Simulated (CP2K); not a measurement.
## NEXAFS of ethyl formate from linear-response TDDFT

Where do the core excitations of ethyl formate lie (O K edge), and which settings decide that?

Method: linear-response TDDFT with core-valence separation, all-electron GAPW, in CP2K 2026.2.

## Step 1: The structure

Bond lengths: C1–C2 1.516 Å, C2–O3 1.433 Å, O3–C4 1.356 Å, C4–O5 1.220 Å, C1–H6 1.094 Å, C1–H7 1.095 Å, C1–H8 1.095 Å, C2–H9 1.096 Å, C2–H10 1.096 Å, C4–H11 1.101 Å. Angles: C1–C2–O3 108.2°, C1–C2–H9 109.7°, C1–C2–H10 109.7°, O3–C2–H9 109.7°, O3–C2–H10 109.7°, H9–C2–H10 109.7°, C2–C1–H6 110.9°, C2–C1–H7 110.6°, C2–C1–H8 110.6°, H6–C1–H7 108.8°, H6–C1–H8 108.8°, H7–C1–H8 106.9°, C2–O3–C4 114.0°, O3–C4–O5 126.7°.

## Step 2: Relaxing the start structure

The start structure is a rough guess, built from the bonding pattern.

run.inp

```
&GLOBAL
  PROJECT mol
  RUN_TYPE GEO_OPT
  PRINT_LEVEL LOW
  PREFERRED_DIAG_LIBRARY SCALAPACK
&END GLOBAL
&MOTION
  &GEO_OPT
    OPTIMIZER BFGS
    MAX_ITER 60
    MAX_FORCE 6.0E-4
    MAX_DR 6.0E-3
    RMS_DR 3.0E-3
  &END GEO_OPT
&END MOTION
&FORCE_EVAL
  &DFT
    BASIS_SET_FILE_NAME BASIS_MOLOPT_UZH
    POTENTIAL_FILE_NAME POTENTIAL_UZH
    CHARGE 0
    &MGRID
      CUTOFF 320
      REL_CUTOFF 40
    &END MGRID
    &SCF
      EPS_SCF 1.0E-6
      MAX_SCF 60
    &END SCF
    &XC
      &XC_FUNCTIONAL PBE
      &END XC_FUNCTIONAL
    &END XC
  &END DFT
  &SUBSYS
    &CELL
      ABC 12 12 12
      PERIODIC XYZ
    &END CELL
    &TOPOLOGY
      &CENTER_COORDINATES
      &END CENTER_COORDINATES
    &END TOPOLOGY
    &COORD
      C    -1.579700    0.238100    0.275400
      C    -0.205300   -0.387200    0.136400
      O     0.706900    0.627700   -0.299800
      C     1.980300    0.191500   -0.463100
      O     2.392100   -0.942000   -0.277100
      H    -2.313200   -0.501800    0.607800
      H    -1.557200    1.062400    0.995900
      H    -1.910100    0.659200   -0.679900
      H    -0.239900   -1.195800   -0.602400
      H     0.119500   -0.785200    1.104300
      H     2.606500    1.033100   -0.797400
    &END COORD
    &KIND C
      BASIS_SET TZV2P-MOLOPT-PBE-GTH-q4
      POTENTIAL GTH-PBE-q4
    &END KIND
    &KIND O
      BASIS_SET TZV2P-MOLOPT-PBE-GTH-q6
      POTENTIAL GTH-PBE-q6
    &END KIND
    &KIND H
      BASIS_SET TZV2P-MOLOPT-PBE-GTH-q1
      POTENTIAL GTH-PBE-q1
    &END KIND
  &END SUBSYS
&END FORCE_EVAL
```

On the command line:

```console
$ OMP_NUM_THREADS=2 cp2k.psmp -i run.inp -o run.out
```

Numbers of over 12 decimals in the logs are rounded to 6 here.

Output:

```text
 [... set-up and first SCF ...]
    16 DIIS/Diag.  0.97E-06    1.0     0.00000068       -52.6846455902  2.70E-13
  *** SCF run converged in    16 steps ***
  Electronic density on regular grids:        -30.0000000287       -0.0000000287
  Core density on regular grids:               29.9999999984       -0.0000000016
  Total charge density on r-space grids:       -0.0000000303
  Total charge density g-space grids:          -0.0000000303
  Overlap energy of the core charge distribution:               2.01192e-06
[...]
Total charge density on r-space grids:        0.0000000587
  Total charge density g-space grids:           0.0000000587
  Overlap energy of the core charge distribution:               1.9247e-06
  Self energy of the core charge distribution:               -131.516304
  Core Hamiltonian energy:                                     39.185047
  Hartree energy:                                              54.003585
  Exchange-correlation energy:                                -14.358851
  Total energy:                                               -52.686521
 ENERGY| Total FORCE_EVAL ( QS ) energy [hartree]            -52.686521
```

Wall time 2.1 min (2 threads of Arm Neoverse V2, shared host); peak memory 1 GiB; 3.5 min of CPU time.

The optimisation converged. Bond lengths (Å): C1–C2 1.514, C2–O3 1.466, O3–C4 1.351, C4–O5 1.215, C–H 1.098 to 1.106.

## Step 3: O K edge, PBEh(45%), aug-cc-pVDZ

One atom of each bonding pattern is excited: O3 (bonded to 2 C) and O5 (bonded to C).

run.inp

```
&GLOBAL
  PROJECT mol
  RUN_TYPE ENERGY
  PRINT_LEVEL LOW
  PREFERRED_DIAG_LIBRARY SCALAPACK
&END GLOBAL
&FORCE_EVAL
  &DFT
    BASIS_SET_FILE_NAME EMSL_BASIS_SETS
    POTENTIAL_FILE_NAME POTENTIAL
    AUTO_BASIS RI_XAS MEDIUM
    CHARGE 0
    &MGRID
      CUTOFF 300
      REL_CUTOFF 50
      NGRIDS 5
    &END MGRID
    &QS
      METHOD GAPW
    &END QS
    &POISSON
      PERIODIC NONE
      PSOLVER WAVELET
    &END POISSON
    &SCF
      SCF_GUESS ATOMIC
      EPS_SCF 1.0E-07
      MAX_SCF 60
    &END SCF
    &XC
      &XC_FUNCTIONAL
        &HYB_GGA_XC_PBEH
          _BETA 0.45
        &END HYB_GGA_XC_PBEH
      &END XC_FUNCTIONAL
      &HF
        FRACTION 0.45
        &MEMORY
          MAX_MEMORY 3600
        &END MEMORY
      &END HF
    &END XC
    &XAS_TDP
      &DONOR_STATES
        DEFINE_EXCITED BY_INDEX
        ATOM_LIST 3 5
        STATE_TYPES 1s 1s
        N_SEARCH 5
        LOCALIZE
      &END DONOR_STATES
      TAMM_DANCOFF T
      N_EXCITED 30
      GRID O 150 200
      &KERNEL
        RI_REGION 3
        &XC_FUNCTIONAL
          &HYB_GGA_XC_PBEH
            _BETA 0.45
          &END HYB_GGA_XC_PBEH
        &END XC_FUNCTIONAL
        &EXACT_EXCHANGE
          FRACTION 0.45
        &END EXACT_EXCHANGE
      &END KERNEL
    &END XAS_TDP
    &LOCALIZE
    &END LOCALIZE
  &END DFT
  &SUBSYS
    &CELL
      ABC 13 13 13
      PERIODIC NONE
    &END CELL
    &TOPOLOGY
      &CENTER_COORDINATES
      &END CENTER_COORDINATES
    &END TOPOLOGY
    &COORD
      C    -1.587227    0.252738    0.274342
      C    -0.232093   -0.408387    0.137765
      O     0.713992    0.608262   -0.331800
      C     1.995220    0.202322   -0.465118
      O     2.415201   -0.915602   -0.242695
      H    -2.324428   -0.488871    0.610878
      H    -1.561503    1.068255    1.008512
      H    -1.928279    0.661651   -0.685585
      H    -0.239001   -1.232578   -0.588101
      H     0.139335   -0.803439    1.092852
      H     2.608783    1.055648   -0.811050
    &END COORD
    &KIND C
      BASIS_SET aug-cc-pVDZ
      POTENTIAL ALL
    &END KIND
    &KIND O
      BASIS_SET aug-cc-pVDZ
      POTENTIAL ALL
    &END KIND
    &KIND H
      BASIS_SET aug-cc-pVDZ
      POTENTIAL ALL
    &END KIND
  &END SUBSYS
&END FORCE_EVAL
```

Output:

```text
[banner, memory and clock lines left out]
 [... set-up lines ...]
 [... banner ...]
 TOTAL NUMBERS AND MAXIMUM NUMBERS
  Total number of            - Atomic kinds:                                   3
                             - Atoms:                                         11
                             - Shell sets:                                    70
                             - Shells:                                        75
                             - Primitive Cartesian functions:                127
                             - Cartesian basis functions:                    179
                             - Spherical basis functions:                    169
  Maximum angular momentum of the orbital basis functions:                     2
 SCF PARAMETERS         Density guess:                                    ATOMIC
                        max_scf:                                              60
                        max_scf_history:                                       0
                        max_diis:                                              4
                        eps_scf:                                        1.00E-07
                        eps_scf_history:                                0.00E+00
                        eps_diis:                                       1.00E-01
                        eps_eigval:                                     1.00E-05
                        level_shift [a.u.]:                             0.000000
                        Mixing method:                           DIRECT_P_MIXING
                        No outer SCF
 Extrapolation method: initial_guess
 Number of electrons:                                                         40
 Number of occupied orbitals:                                                 20
 Number of molecular orbitals:                                                20
 Number of orbital functions:                                                169
 Number of independent orbital functions:                                    169
 SCF WAVEFUNCTION OPTIMIZATION
  Step     Update method      Time    Convergence         Total energy    Change
     1 P_Mix/Diag. 0.40E+00    9.3     0.48512656      -269.1935696413 -2.69E+02
     2 P_Mix/Diag. 0.40E+00    2.4     0.29730938      -268.5921903212  6.01E-01
     3 P_Mix/Diag. 0.40E+00    2.4     0.18393000      -268.3409351246  2.51E-01
     4 P_Mix/Diag. 0.40E+00    2.4     0.11499832      -268.2317542673  1.09E-01
     5 P_Mix/Diag. 0.40E+00    2.4     0.07136066      -268.1816701595  5.01E-02
     6 DIIS/Diag.  0.50E-02    2.4     0.04657996      -268.1573426829  2.43E-02
     7 DIIS/Diag.  0.13E-02    2.4     0.00055455      -268.1293879032  2.80E-02
     8 DIIS/Diag.  0.90E-03    2.4     0.00080980      -268.1293914746 -3.57E-06
     9 DIIS/Diag.  0.10E-02    2.4     0.00043080      -268.1293933513 -1.88E-06
    10 DIIS/Diag.  0.37E-03    2.4     0.00013825      -268.1293936852 -3.34E-07
    11 DIIS/Diag.  0.54E-04    2.4     0.00002717      -268.1293937463 -6.11E-08
    12 DIIS/Diag.  0.22E-04    2.5     0.00000980      -268.1293937499 -3.62E-09
    13 DIIS/Diag.  0.11E-04    2.5     0.00000472      -268.1293937503 -3.47E-10
    14 DIIS/Diag.  0.45E-05    2.5     0.00000182      -268.1293937503 -5.60E-11
    15 DIIS/Diag.  0.95E-06    2.4     0.00000044      -268.1293937503 -8.81E-12
    16 DIIS/Diag.  0.36E-06    2.5     0.00000014      -268.1293937503 -5.68E-13
    17 DIIS/Diag.  0.12E-06    2.4     0.00000005      -268.1293937503 -2.27E-13
  *** SCF run converged in    17 steps ***
  Electronic density on regular grids:        -30.6863084330        9.3136915670
  Core density on regular grids:               40.0000000000       -0.0000000000
  Hard and soft densities (Lebedev):         -189.0910779702     -179.7773858932
  Total Rho_soft + Rho1_hard - Rho1_soft      -40.0000005100
  Total charge density (r-space):              -0.0000005100
  Total Rho_soft + Rho0_soft (g-space):        -0.0000005855
  Overlap energy of the core charge distribution:               5.94384e-06
  Self energy of the core charge distribution:               -241.621324
  Core Hamiltonian energy:                                    -32.098114
  Hartree energy:                                              81.259088
  Exchange-correlation energy:                                 -8.729673
  Hartree-Fock Exchange energy:                               -15.337053
  GAPW| Exc from hard and soft atomic rho1:                   -11.296682
  GAPW| local Eh = 1 center integrals:                        -40.305641
  Total energy:                                              -268.129394
  !===========================================================================!
  !                              XAS TDP                                      !
  !    Starting TDDFPT driven X-rays absorption spectroscopy calculations     !
  !===========================================================================!
  # Create and initialize the XAS_TDP environment
 LOCALIZE| The spread relative to a set of orbitals is computed
 LOCALIZE| Orbitals to be localized: Those with index between          1 and        5
 LOCALIZE| Spread defined by the Berry phase operator
 LOCALIZE| Optimal unitary transformation generated by Jacobi algorithm
  XAS_TDP| Reference calculation: Restricted Closed-Shell Kohn-Sham
  XAS_TDP| Tamm-Dancoff Approximation (TDA): On
  XAS_TDP| Transition Dipole Representation: VELOCITY
  XAS_TDP| EPS_PGF_XAS: 1.0E-05 (= EPS_PGF_ORB)
  XAS_TDP| EPS_FILTER: 1.0E-10
  XAS_TDP| Radial Grid(s) Info: Kind,  na,  nr
                                   O, 150, 200
  XAS_TDP| RI Region's Radius:  3.00 Ang
  XAS_TDP| XC Kernel Functional(s) used for the kernel:
 [... set-up lines ...]
  XAS_TDP| Exact Exchange Kernel: Yes
  EXACT_EXCHANGE| Scale: 0.450
  EXACT_EXCHANGE| Potential : Coulomb
  EXACT_EXCHANGE| EPS_SCREENING: 1.0E-08
  XAS_TDP| Overlap matrix occupation:  1.00
  # Localizing core orbitals for better identification
    Spread Functional     sum_in -w_i ln(|z_in|^2)    sum_in w_i(1-|z_in|^2)
                          sum_in w_i(1-|z_in|^2)/n
    Initial Spread (Berry) :                 0.4022957351        0.4019166481
                                             0.0803833296
    Localization by iterative Jacobi rotation
    Localization  for spin   1 converged in      1 iterations
    Spread Functional     sum_in -w_i ln(|z_in|^2)    sum_in w_i(1-|z_in|^2)
                          sum_in w_i(1-|z_in|^2)/n
    Total Spread (Berry) :                   0.4021658640        0.4017870546
                                             0.0803574109
  # Diagonalize localized MOs wrt the KS matrix in the subspace of each excited
    atom for better donor state identification.
  # Assign the relevant subset of the    5  lowest energy MOs to excited atoms
                    Associated    Associated        Distance to   MO spread (Ang^2)
  Spin  MO index    atom index     atom kind    MO center (Ang)   -w_i ln(|z_ij|^2)
     1         1             3             O          1.055E-04           1.498E-02
     1         2             5             O          1.333E-04           1.498E-02
  # Integrating the xc kernel on the atomic grids ...
      Excited atom, natoms in RI_REGION:
                 3                   10
                 5                    7
  # Computing the RI 3-center Coulomb integrals ...
  # Computing the RI 3-center Exchange integrals for batch    1(/   1) of 2 atoms of kind: O
  # Start of calculations for donor state of type 1s for atom   3 of kind O
    The following localized MO(s) have been associated with the donor state(s)
    based on the overlap with the components of a minimal STO basis:
                                             Spin   MO index     overlap(sum)
                                                1          1          0.99664
    The next best overlap for spin 1 is 0.00000 for MO with index    1
    Mulliken population analysis retricted to the associated MO(s) yields:
                                                  Spin  MO index     charge
                                                     1         1      0.997
    Calculations done:
    First singlet XAS excitation energy (eV):                530.583816
  # Start of calculations for donor state of type 1s for atom   5 of kind O
    The following localized MO(s) have been associated with the donor state(s)
    based on the overlap with the components of a minimal STO basis:
                                             Spin   MO index     overlap(sum)
                                                1          2          0.99670
    The next best overlap for spin 1 is 0.00000 for MO with index    1
    Mulliken population analysis retricted to the associated MO(s) yields:
                                                  Spin  MO index     charge
                                                     1         2      0.997
    Calculations done:
    First singlet XAS excitation energy (eV):                527.377348
  !===========================================================================!
  !     End of TDDFPT driven X-rays absorption spectroscopy calculations      !
  !===========================================================================!
 ENERGY| Total FORCE_EVAL ( QS ) energy [hartree]           -268.129394
```

It took 57 s on 2 threads; peak memory 1.7 GiB.

169 basis functions. The leading line of an atom is its first one with 35 % of the strongest within 2.5 eV of its lowest line over the strength cut. The first lines with a strength over 0.0015, states within 0.01 eV together:

```
              atom  energy (eV)  states  strength, one atom
O3 (bonded to 2 C)       530.58       1              0.0194
                         532.61       1              0.0316
                         533.41       1              0.0027
                         534.26       1              0.0067
                         534.78       1              0.0017
                         535.13       1              0.0163
                         535.99       1              0.0043
  O5 (bonded to C)       527.38       1              0.0412
                         532.82       1              0.0020
                         533.08       1              0.0039
                         533.93       1              0.0029
                         534.41       1              0.0046
                         534.57       1              0.0020
                         535.08       1              0.0021
```

On this uncorrected scale the thresholds (GW2X ionisation energy less its shift, from the run below) lie at O3 534.6 and O5 533.0 eV; lines above them are discretised continuum.

Broadened with Gaussians of full width 0.5 eV, alike atoms added (oscillator strength per eV; rows of zeros left out):

```
E (eV)    sum     O3     O5
526.75  0.001  0.000  0.001
527.00  0.016  0.000  0.016
527.25  0.064  0.000  0.064
527.50  0.065  0.000  0.065
527.75  0.017  0.000  0.017
528.00  0.001  0.000  0.001
530.00  0.001  0.001  0.000
530.25  0.011  0.011  0.000
530.50  0.034  0.034  0.000
530.75  0.027  0.027  0.000
531.00  0.005  0.005  0.000
531.25  0.001  0.000  0.000
531.50  0.001  0.000  0.001
531.75  0.001  0.000  0.001
532.00  0.002  0.001  0.001
532.25  0.016  0.014  0.002
532.50  0.054  0.052  0.002
532.75  0.056  0.050  0.006
533.00  0.023  0.014  0.010
533.25  0.012  0.005  0.007
533.50  0.009  0.005  0.004
533.75  0.009  0.003  0.005
534.00  0.014  0.007  0.007
534.25  0.022  0.013  0.010
534.50  0.022  0.009  0.012
534.75  0.021  0.012  0.009
535.00  0.038  0.029  0.010
535.25  0.039  0.028  0.011
535.50  0.021  0.009  0.012
535.75  0.018  0.006  0.012
536.00  0.015  0.011  0.004
536.25  0.012  0.010  0.002
536.50  0.017  0.009  0.008
536.75  0.035  0.021  0.014
537.00  0.052  0.031  0.020
537.25  0.057  0.023  0.033
537.50  0.057  0.021  0.036
537.75  0.030  0.018  0.012
538.00  0.011  0.010  0.001
538.25  0.005  0.004  0.001
538.50  0.002  0.001  0.001
```

(Continued in part 2 of 2.)

[Banner, clock and machine lines of the logs are left out without a mark of their own.]

[Logs are printed without paths, hosts, clocks, repeated set-up lines and the standing remarks that a program may print on its own settings, such as how far it seeks lower states.]

[Hosts, paths, dates, database ids (printed as entryN), source tags and the programs' standing remarks are cut or masked in the printed files.]
